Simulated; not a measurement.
# Scatterers in a linear Ni chain

Which defect blocks the current most, and in which spin?

Calculated with an electronic-structure code; DFT PBE, plane waves, PAW; relaxation of a chain's period, in the first sound run; inputs show where later runs differ.

### 1. The starting structure

The cell holds 1 atom: 1 Ni. Its edges and angles: a = 7.500 Å, b = 7.500 Å, c = 2.306 Å, α = 90.0°, β = 90.0°, γ = 90.0°. Vacuum lies along a and b. The structure's axis is c.

### 2. The relaxed wire

Band widths follow the bond lengths, so the chain is relaxed first. The atoms and the third cell vector are free; the box across stays fixed as vacuum. Moments are seeded so that a magnetic state can form if it lies lower. A Fermi-Dirac smearing is set since the result may be a metal. The pressure printed is a third of the stress's trace over the whole box, vacuum included; only the stress along the axis is relaxed.

The input, input.yaml:

```yaml
crystal:
  lattice:
    - [7.5, 0.0, 0.0]
    - [0.0, 7.5, 0.0]
    - [0.0, 0.0, 2.3064]
  atoms:
    - { symbol: Ni, position: [0.5, 0.5, 0.0], spin: 1.0 }
magnetization:
  spin_polarized: true
kpoints:
  mp_grid: { grid: [1, 1, 35] }
scf:
  occupations: { method: fermi_dirac, width: 0.05 }
hamiltonian:
  xc: pbe
relax:
  cell: { fix: [a, b, alpha, beta, gamma] }
  max_steps: 60
```

Started as:

```
$ dft run input.yaml --threads 4 --pin off --max-ram 8192MiB --backend cpu --events-out ev --progress --plain --runs-dir out
```

Numbers of over 12 decimals in the logs are rounded to 6 here.

Output:

```text
Engine: dft, x86_64-unknown-linux-gnu
Pseudopotentials: kind: paw
Pseudopotential: Ni, paw, valence charge 18, recommended cutoff 420 eV (normal), Ni.paw
Functional definition: PBE
  parameter kappa = 0.804
  parameter beta = 0.066725
  exchange = pbe_x(kappa = kappa, mu = beta*pi^2/3)
  correlation = pbe_c(beta = beta)
Crystal: 1 atoms, lattice volume = 129.735 Å³
Basis set: ecut = 420 eV, 2527 PW (Γ), exchange–correlation on 108×108×32 points (8 copies of the dense FFT grid, shifted against one another)
Bands: 14, of which v1, the nominal top of the filled ones, is band 9 counted from 1 (8 counted from 0)
Symmetry: 16 space group operations
Space group: P4/mmm (ITA 123), of the structure as read, at distance tolerance 5.1e-5 Å
Magnetic group: BNS 123.339 (UNI 999), of the structure as read, at distance tolerance 5.1e-5 Å
k-points: 18 of 35
Non-local potential: Ni, projectors of the file, l = 0: 3, l = 1: 2, l = 2: 3, l = 3: 1
PAW form: soft (Blöchl's): semilocal exchange-correlation on the pseudo side does not see the compensation charge
PAW one-centre angular grid: Ni, 590 points (default); XC on 64 Gauss nodes
Initial density: superposition of atomic densities (neutral atoms: chi_scale 0, normalization atom)
Starting moments: Σ|m| = 1 μB on 1 of 1 site
Initial wavefunctions: pseudopotential atomic-orbital guess
Functional: x = pbe(κ = 0.804, μ = 0.219515), c = pbe(β = 0.066725)
SCF iter   1: F=—  HF=-5835.688372 eV  |F-HF|=—  |Δ(HF+E_count)|=         —  Δρ=3.26e-2 (↑3.26e-2 ↓1.11e-2)  dr2=1.77e0  dr2_m=1.90e-1  M=1.238 μB ∫|m|=1.242 μB  β_m=0.30  ethr=3.10e-3  ⟨swp⟩=5.3  Hψ=2947  notcnv=0
Mixer restart at iter 1: flushing history
preconditioner: auto → LDOS  [metal: Δε(μ)=0.020 eV  Ē_g=6.635 eV  σ=0.050 eV  W_gap=0.10  n_scr=20 (ndim 8)  ℏωp=10.3 eV  f_vac=0.709  D(μ)=5.74/eV (n_scr^D=38)]
spin=Collinear: LDOS preconditioning applied to the charge; magnetization (m = ρ↑ − ρ↓) channel mixes plain (no charge-response kernel on spin).
SCF iter   2: F=—  HF=-5836.140544 eV  |F-HF|=—  |Δ(HF+E_count)|=   4.52e-1  Δρ=1.87e-2 (↑1.87e-2 ↓7.13e-3)  dr2=4.54e-1  dr2_m=1.37e-1  M=1.289 μB ∫|m|=1.296 μB  β_m=0.49  ethr=3.10e-3  ⟨swp⟩=2.3  Hψ=1143  notcnv=0  defer=8
SCF iter   3: F=—  HF=-5836.739192 eV  |F-HF|=—  |Δ(HF+E_count)|=   5.99e-1  Δρ=4.94e-3 (↑4.94e-3 ↓4.02e-3)  dr2=8.00e-2  dr2_m=4.51e-3  M=1.225 μB ∫|m|=1.256 μB  β_m=0.57  ethr=2.52e-3  ⟨swp⟩=2.9  Hψ=955  notcnv=0  defer=8
SCF iter   4: F=—  HF=-5836.880120 eV  |F-HF|=—  |Δ(HF+E_count)|=         —  Δρ=3.13e-3 (↑1.47e-3 ↓3.13e-3)  dr2=3.61e-3  dr2_m=5.74e-3  M=1.199 μB ∫|m|=1.233 μB  β_m=0.57  ethr=4.44e-4  ⟨swp⟩=2.7  Hψ=1026  notcnv=0  defer=8
Mixer restart at iter 4: flushing history
SCF iter   5: F=—  HF=-5836.892268 eV  |F-HF|=—  |Δ(HF+E_count)|=   1.21e-2  Δρ=1.80e-3 (↑1.15e-3 ↓1.80e-3)  dr2=7.09e-4  dr2_m=2.21e-3  M=1.196 μB ∫|m|=1.228 μB  β_m=0.79  ethr=2.01e-5  ⟨swp⟩=2.0  Hψ=947  notcnv=0  defer=8
SCF iter   6: F=—  HF=-5836.898437 eV  |F-HF|=—  |Δ(HF+E_count)|=   6.17e-3  Δρ=1.75e-3 (↑3.81e-4 ↓1.75e-3)  dr2=2.27e-3  dr2_m=7.51e-4  M=1.180 μB ∫|m|=1.210 μB  β_m=0.83  ethr=3.94e-6  ⟨swp⟩=2.0  Hψ=1027  notcnv=0  defer=10
SCF iter   7: F=—  HF=-5836.898624 eV  |F-HF|=—  |Δ(HF+E_count)|=   1.86e-4  Δρ=1.35e-3 (↑7.71e-5 ↓1.35e-3)  dr2=2.94e-4  dr2_m=5.58e-4  M=1.183 μB ∫|m|=1.212 μB  β_m=0.68  ethr=3.94e-6  ⟨swp⟩=2.1  Hψ=945  notcnv=0  defer=10
SCF iter   8: F=-5836.903317 eV  HF=-5836.901742 eV  |F-HF|=1.58e-3  |Δ(HF+E_count)|=   3.12e-3  Δρ=2.24e-3 (↑1.26e-4 ↓2.24e-3)  dr2=7.57e-4  dr2_m=1.55e-3  M=1.185 μB ∫|m|=1.214 μB  β_m=0.35  ethr=1.63e-6  ⟨swp⟩=2.0  Hψ=934  notcnv=0  defer=10
SCF iter   9: F=-5836.906213 eV  HF=-5836.905033 eV  |F-HF|=1.18e-3  |Δ(HF+E_count)|=   3.29e-3  Δρ=1.93e-3 (↑6.21e-5 ↓1.93e-3)  dr2=5.96e-4  dr2_m=1.16e-3  M=1.187 μB ∫|m|=1.218 μB  β_m=0.96  ethr=1.63e-6  ⟨swp⟩=2.0  Hψ=900  notcnv=0  defer=10
SCF iter  10: F=-5836.899981 eV  HF=-5836.899146 eV  |F-HF|=8.35e-4  |Δ(HF+E_count)|=   5.89e-3  Δρ=1.64e-3 (↑8.97e-5 ↓1.64e-3)  dr2=4.29e-4  dr2_m=8.05e-4  M=1.184 μB ∫|m|=1.213 μB  β_m=0.96  ethr=1.63e-6  ⟨swp⟩=2.0  Hψ=1078  notcnv=0  defer=10  recentre
SCF iter  11: F=-5836.907559 eV  HF=-5836.907537 eV  |F-HF|=2.13e-5  |Δ(HF+E_count)|=   8.39e-3  Δρ=3.52e-4 (↑3.79e-5 ↓3.52e-4)  dr2=3.39e-5  dr2_m=3.59e-5  M=1.192 μB ∫|m|=1.225 μB  β_m=0.97  ethr=1.63e-6  ⟨swp⟩=2.4  Hψ=1048  notcnv=0  defer=10
SCF iter  12: F=-5836.907084 eV  HF=-5836.906352 eV  |F-HF|=7.32e-4  |Δ(HF+E_count)|=   1.19e-3  Δρ=1.56e-3 (↑9.65e-6 ↓1.56e-3)  dr2=3.76e-4  dr2_m=7.25e-4  M=1.189 μB ∫|m|=1.221 μB  β_m=0.97  ethr=1.88e-7  ⟨swp⟩=2.5  Hψ=1219  notcnv=0  defer=10  recentre
SCF iter  13: F=-5836.905409 eV  HF=-5836.899147 eV  |F-HF|=6.26e-3  |Δ(HF+E_count)|=   7.20e-3  Δρ=4.53e-3 (↑4.09e-5 ↓4.53e-3)  dr2=3.18e-3  dr2_m=6.15e-3  M=1.196 μB ∫|m|=1.233 μB  β_m=0.97  ethr=1.88e-7  ⟨swp⟩=3.1  Hψ=1264  notcnv=0  defer=10  recentre
SCF iter  14: F=-5836.907573 eV  HF=-5836.907566 eV  |F-HF|=6.85e-6  |Δ(HF+E_count)|=   8.42e-3  Δρ=1.98e-4 (↑6.12e-6 ↓1.98e-4)  dr2=5.98e-6  dr2_m=1.19e-5  M=1.191 μB ∫|m|=1.224 μB  β_m=0.76  ethr=1.88e-7  ⟨swp⟩=3.0  Hψ=1457  notcnv=0  defer=10
SCF iter  15: F=-5836.907576 eV  HF=-5836.907575 eV  |F-HF|=9.77e-7  |Δ(HF+E_count)|=   8.82e-6  Δρ=5.81e-5 (↑1.71e-6 ↓5.81e-5)  dr2=6.04e-7  dr2_m=1.03e-6  M=1.192 μB ∫|m|=1.224 μB  β_m=0.87  ethr=3.32e-8  ⟨swp⟩=2.7  Hψ=831  notcnv=0  defer=10
SCF iter  16: F=-5836.907576 eV  HF=-5836.907576 eV  |F-HF|=1.38e-7  |Δ(HF+E_count)|=   9.59e-7  Δρ=2.28e-5 (↑1.29e-6 ↓2.28e-5)  dr2=9.28e-8  dr2_m=1.53e-7  M=1.192 μB ∫|m|=1.224 μB  β_m=0.94  ethr=3.36e-9  ⟨swp⟩=1.9  Hψ=555  notcnv=0  defer=10
SCF iter  17: F=-5836.907576 eV  HF=-5836.907576 eV  |F-HF|=1.63e-8  |Δ(HF+E_count)|=   1.89e-7  Δρ=7.66e-6 (↑8.14e-7 ↓7.66e-6)  dr2=1.13e-8  dr2_m=1.74e-8  M=1.192 μB ∫|m|=1.224 μB  β_m=0.74  ethr=5.15e-10  ⟨swp⟩=2.8  Hψ=849  notcnv=0  defer=10
SCF iter  18: F=-5836.907576 eV  HF=-5836.907576 eV  |F-HF|=2.40e-9  |Δ(HF+E_count)|=   3.04e-8  Δρ=4.84e-6 (↑3.30e-7 ↓4.84e-6)  dr2=5.23e-9  dr2_m=7.29e-9  M=1.192 μB ∫|m|=1.224 μB  ethr=6.29e-11  ⟨swp⟩=1.7  Hψ=1616  notcnv=0
at 2 of the mixer's solves, the last at iteration 8, it left a direction of its history that read negative out of its fit and stepped the other way along it
SCF 1 converged in 18 iterations: F = -5836.907576 eV  dr2 = 5.23e-9
  greatest PAW one-centre occupation: 1.002 electrons in one spin orbital (limit 2), on the Ni atom at site 0 (counted from 0), in its partial waves of l = 1
[...]
SCF iter   6: F=—  HF=-5836.955575 eV  |F-HF|=—  |Δ(HF+E_count)|=   1.53e-5  Δρ=1.22e-4 (↑4.17e-5 ↓1.22e-4)  dr2=1.73e-5  dr2_m=2.67e-6  M=1.141 μB ∫|m|=1.182 μB  β_m=0.80  ethr=7.06e-8  ⟨swp⟩=2.1  Hψ=649  notcnv=0
SCF iter   7: F=—  HF=-5836.955578 eV  |F-HF|=—  |Δ(HF+E_count)|=   2.39e-6  Δρ=3.24e-5 (↑1.02e-5 ↓3.24e-5)  dr2=9.96e-7  dr2_m=2.20e-7  M=1.140 μB ∫|m|=1.182 μB  β_m=0.80  ethr=7.06e-8  ⟨swp⟩=2.1  Hψ=690  notcnv=0
SCF iter   8: F=—  HF=-5836.955578 eV  |F-HF|=—  |Δ(HF+E_count)|=   2.48e-7  Δρ=4.76e-6 (↑2.41e-6 ↓4.76e-6)  dr2=8.15e-9  dr2_m=8.56e-9  M=1.140 μB ∫|m|=1.182 μB  β_m=0.90  ethr=5.53e-9  ⟨swp⟩=2.9  Hψ=983  notcnv=0
SCF iter   9: F=-5836.955578 eV  HF=-5836.955578 eV  |F-HF|=9.85e-10  |Δ(HF+E_count)|=   9.88e-9  Δρ=1.31e-6 (↑3.61e-7 ↓1.31e-6)  dr2=1.59e-9  dr2_m=5.34e-10  M=1.140 μB ∫|m|=1.182 μB  ethr=4.53e-11  ⟨swp⟩=2.7  Hψ=1896  notcnv=0
SCF 3 converged in 9 iterations: F = -5836.955578 eV  dr2 = 1.59e-9
relax step   3: F+E_penalty+E_count = -5836.95557789 eV  Δ(F+E_penalty+E_count) = -2.090e-2 eV  max|allowed force component| = 0.000e0 eV/Å  Δτ_max = 0.0000 Å  P = +0.158 GPa  Ω = 120.984 Å³  energy of the carried Pulay correction = +4.844e-4 eV  fix = [a, b, alpha, beta, gamma]  reactions: a -0.119, b -0.119 GPa  (9 SCF iters, dr2 threshold 1.00e-7 eV, accepted)
[...]
relax step   4: F+E_penalty+E_count = -5836.95913545 eV  Δ(F+E_penalty+E_count) = -3.558e-3 eV  max|allowed force component| = 0.000e0 eV/Å  Δτ_max = 0.0000 Å  P = -0.072 GPa  Ω = 122.615 Å³  energy of the carried Pulay correction = +3.928e-4 eV  fix = [a, b, alpha, beta, gamma]  reactions: a -0.119, b -0.119 GPa  (8 SCF iters, dr2 threshold 1.00e-7 eV, accepted)
Basis set: ecut = 420 eV, 2431 PW (Γ), exchange–correlation on 108×108×30 points (8 copies of the dense FFT grid, shifted against one another)
Initial wavefunctions: pseudopotential atomic-orbital guess (no wavefunctions were taken with the density)
iter 1 solved again at ethr=1.67e-7 eV; its pass at ethr=3.10e-3 eV (dr2=3.01e-5 eV) is discarded
SCF iter   1: F=—  HF=-5836.958609 eV  |F-HF|=—  |Δ(HF+E_count)|=         —  Δρ=1.02e-4 (↑3.48e-5 ↓1.02e-4)  dr2=1.23e-5  dr2_m=1.92e-6  M=1.158 μB ∫|m|=1.195 μB  β_m=0.65  ethr=1.67e-7  ⟨swp⟩=3.0  Hψ=4265  notcnv=0
preconditioner: auto → LDOS  [metal: Δε(μ)=0.048 eV  Ē_g=6.867 eV  σ=0.050 eV  W_gap=0.24  n_scr=8 (ndim 8)  ℏωp=10.6 eV  f_vac=0.740  D(μ)=2.55/eV (n_scr^D=20)]
spin=Collinear: LDOS preconditioning applied to the charge; magnetization (m = ρ↑ − ρ↓) channel mixes plain (no charge-response kernel on spin).
SCF iter   2: F=—  HF=-5836.958607 eV  |F-HF|=—  |Δ(HF+E_count)|=   2.34e-6  Δρ=5.09e-5 (↑5.09e-5 ↓4.53e-5)  dr2=8.20e-6  dr2_m=1.61e-8  M=1.157 μB ∫|m|=1.194 μB  β_m=0.57  ethr=6.83e-8  ⟨swp⟩=2.1  Hψ=806  notcnv=0
SCF iter   3: F=—  HF=-5836.958605 eV  |F-HF|=—  |Δ(HF+E_count)|=   2.05e-6  Δρ=3.28e-5 (↑1.74e-5 ↓3.28e-5)  dr2=5.34e-7  dr2_m=5.36e-7  M=1.157 μB ∫|m|=1.194 μB  β_m=0.57  ethr=4.55e-8  ⟨swp⟩=2.3  Hψ=656  notcnv=0
SCF iter   4: F=—  HF=-5836.958606 eV  |F-HF|=—  |Δ(HF+E_count)|=   7.76e-7  Δρ=2.31e-5 (↑2.31e-5 ↓7.49e-6)  dr2=7.65e-7  dr2_m=1.06e-7  M=1.157 μB ∫|m|=1.194 μB  β_m=0.60  ethr=2.96e-9  ⟨swp⟩=2.0  Hψ=899  notcnv=0
SCF iter   5: F=—  HF=-5836.958606 eV  |F-HF|=—  |Δ(HF+E_count)|=   5.07e-7  Δρ=1.19e-5 (↑1.19e-5 ↓4.55e-6)  dr2=2.09e-7  dr2_m=3.01e-8  M=1.157 μB ∫|m|=1.194 μB  β_m=0.80  ethr=2.96e-9  ⟨swp⟩=1.7  Hψ=584  notcnv=0
SCF iter   6: F=—  HF=-5836.958606 eV  |F-HF|=—  |Δ(HF+E_count)|=   1.39e-8  Δρ=3.72e-6 (↑3.72e-6 ↓1.45e-6)  dr2=2.28e-8  dr2_m=2.17e-9  M=1.157 μB ∫|m|=1.194 μB  β_m=0.59  ethr=1.16e-9  ⟨swp⟩=1.6  Hψ=547  notcnv=0
SCF iter   7: F=—  HF=-5836.958606 eV  |F-HF|=—  |Δ(HF+E_count)|=   2.01e-8  Δρ=5.20e-7 (↑3.41e-7 ↓5.20e-7)  dr2=4.09e-10  dr2_m=6.31e-11  M=1.157 μB ∫|m|=1.194 μB  β_m=0.79  ethr=1.27e-10  ⟨swp⟩=2.1  Hψ=625  notcnv=0
SCF iter   8: F=—  HF=-5836.958606 eV  |F-HF|=—  |Δ(HF+E_count)|=   1.61e-8  Δρ=2.01e-7 (↑2.01e-7 ↓1.52e-7)  dr2=5.46e-11  dr2_m=1.16e-11  M=1.157 μB ∫|m|=1.194 μB  β_m=0.72  ethr=2.27e-12  ⟨swp⟩=2.1  Hψ=701  notcnv=0
SCF iter   9: F=—  HF=-5836.958606 eV  |F-HF|=—  |Δ(HF+E_count)|=  6.37e-12  Δρ=9.04e-8 (↑2.66e-8 ↓9.04e-8)  dr2=1.76e-12  dr2_m=3.00e-12  M=1.157 μB ∫|m|=1.194 μB  β_m=0.86  ethr=1.00e-12  ⟨swp⟩=1.6  Hψ=525  notcnv=0
SCF iter  10: F=—  HF=-5836.958606 eV  |F-HF|=—  |Δ(HF+E_count)|=  1.36e-11  Δρ=4.49e-8 (↑1.76e-8 ↓4.49e-8)  dr2=3.55e-13  dr2_m=8.73e-13  M=1.157 μB ∫|m|=1.194 μB  β_m=0.93  ethr=1.00e-12  ⟨swp⟩=1.2  Hψ=512  notcnv=0
SCF iter  11: F=-5836.958606 eV  HF=-5836.958606 eV  |F-HF|=3.64e-12  |Δ(HF+E_count)|=  3.64e-12  Δρ=6.88e-8 (↑1.15e-8 ↓6.88e-8)  dr2=3.12e-12  dr2_m=1.40e-12  M=1.157 μB ∫|m|=1.194 μB  ethr=1.00e-12  ⟨swp⟩=3.6  Hψ=1837  notcnv=0
SCF 5 converged in 11 iterations: F = -5836.958606 eV  dr2 = 3.12e-12
relax step   5: F+E_penalty+E_count = -5836.95860603 eV  Δ(F+E_penalty+E_count) = +5.294e-4 eV  max|allowed force component| = 0.000e0 eV/Å  Δτ_max = 0.0000 Å  P = -0.070 GPa  Ω = 122.615 Å³  fix = [a, b, alpha, beta, gamma]  reactions: a -0.117, b -0.117 GPa  stress off target by 2.52e-2 GPa on what of the cell is left free  SCF on the basis re-selected at this cell (its energy is not comparable with the rows above)  (11 SCF iters)
basis re-selected at this cell: Δ(F+E_penalty+E_count) = +5.294e-4 eV, ΔP = +0.002 GPa vs the last step (what re-selecting the basis moved, of the pressure what is left beyond the Pulay correction that the steps carried, after the strain that the cell walked since its last selection, with what the two solves' SCF thresholds leave and, on support functions, any second-order correction that the steps lacked; it is no measure of the basis error at this ecutwfc). The dense FFT grid was sized anew with the basis: this SCF ran on 54×54×15 points, the steps before it on 54×54×16, so part of this shift can come from that change (see relax.cell in the input reference). [rest of the remark cut]
SCF converged after 11 iterations
Magnetization: 1.1566 μB (9.5783 up, 8.4217 down)
Absolute magnetization: 1.1937 μB (∫|ρ↑−ρ↓|, with the PAW one-centre terms)
Spin contamination: 0.0077 ħ² per cell (⟨S²⟩ above its minimum at these occupations)
Per-site moments (μB) at R_I (Å): [(1.111398, 0.899180)]
Free energy (F): -5836.958606 eV
Harris-Foulkes:  -5836.958606 eV  (|F-HF|=3.64e-12)
Internal energy: -5836.936977 eV  (E = F + TS)
E sigma→0 (E₀):  -5836.947791 eV
Entropy (-TS):   -0.021629 eV (-21.629 meV/atom)
Fermi energy:    -2.877176 eV
--- Per-component energies (eV) ---
  E_band       = -649.893675
  E_kinetic    = 280.133497
  E_local      = -8338.552871  (includes V_loc(G=0)·N_el)
  E_nonlocal   = 644.447635
  E_hartree    = 3702.676033
  E_xc         = -80.639742
  E_vxc        = -103.546105  (∫ρ·V_xc dr)
  E_paw        = -1636.616110  (= ΣΔE_a)
  E_vpaw       = -537.728603  (= ΣTr[D̂ρ^β])
  E_aug_tail   = 0.000532  (compensation charges beyond the density's cutoff)
  E_ewald      = -408.385951
  E_smearing   = -0.021629  (= −TS)
  E_closure    = -0.000000  (closes the sum)
  Σ components = -5836.958606   (vs F -5836.958606, Δ=0.00e0)
--- Forces (eV/Å), atoms counted from 1 ---
  atom   1  Ni     0.00000000     0.00000000     0.00000000
  max |Σ_I F_I| component: 2.27e-28 eV/Å
--- Stress (GPa, compression-positive) ---
       -0.117445       0.000000       0.000000
        0.000000      -0.117445       0.000000
        0.000000       0.000000       0.025202
  P = ⅓ Tr σ = -0.0699 GPa (-0.699 kbar)
--- Relaxed structure (4 steps of the walk, 4 accepted, 1 SCFs on fresh bases) ---
  F+E_penalty+E_count = -5836.95860603 eV   max|allowed force component| = 0.000e0 eV/Å   (the final SCF, on the basis selected at the relaxed cell)
  cell:  # Å, volume = 122.6154 Å³
    - [7.5, 0.0, 0.0]
    - [0.0, 7.5, 0.0]
    - [0.0, 0.0, 2.179829]
  atoms:
    - { symbol: Ni, position: [0.5, 0.5, 0.0] }
```

Wall time 2.6 s (4 threads of AMD EPYC 9R45, shared host); peak memory 0.48 GiB; 8.8 s of CPU time.

Step by step:

```
step  energy less that of the first step (eV)  largest force component (eV/Å)  pressure (GPa)  volume (Å³)
   1                                   0.0000                          0.0000           -0.78       129.73
   2                                  -0.0271                          0.0000           -0.60       127.39
   3                                  -0.0480                          0.0000            0.16       120.98
   4                                  -0.0516                          0.0000           -0.07       122.62
  5*                                  -0.0510                          0.0000           -0.07       122.62
```

Relaxation steps marked * repeat the geometry before them on a plane-wave basis chosen anew for their cell, so energy and pressure can jump there.

```
cell as run  before  after  change
      c (Å)   2.306  2.180  -5.5 %
```

The relaxed structure:

```cif
data_structure
_symmetry_space_group_name_H-M 'P 1'
_symmetry_Int_Tables_number 1
_cell_length_a 7.5000
_cell_length_b 7.5000
_cell_length_c 2.1798
_cell_angle_alpha 90.000
_cell_angle_beta 90.000
_cell_angle_gamma 90.000
_cell_volume 122.62
loop_
_atom_site_label
_atom_site_type_symbol
_atom_site_fract_x
_atom_site_fract_y
_atom_site_fract_z
_atom_site_occupancy
Ni1 Ni 0.50000 0.50000 0.00000 1
```

Numbers from this step:

* energy at zero smearing: -5836.9478 eV
* total moment: 1.157 μB
* absolute moment: 1.194 μB
* cell length along the wire: 2.180 Å

Site moment by atom:

```csv
atom,site moment (μB)
Ni1,1.11
```

The cell's length comes to 2.180 Å with an absolute moment of 1.19 μB a cell.

(Continued in part 2 of 6.)

[Logs are printed without paths, hosts, clocks, repeated set-up lines and the standing remarks that a program may print on its own settings, such as how far it seeks lower states.]

[Hosts, paths, dates, database ids (printed as entryN), source tags and the programs' standing remarks are cut or masked in the printed files.]
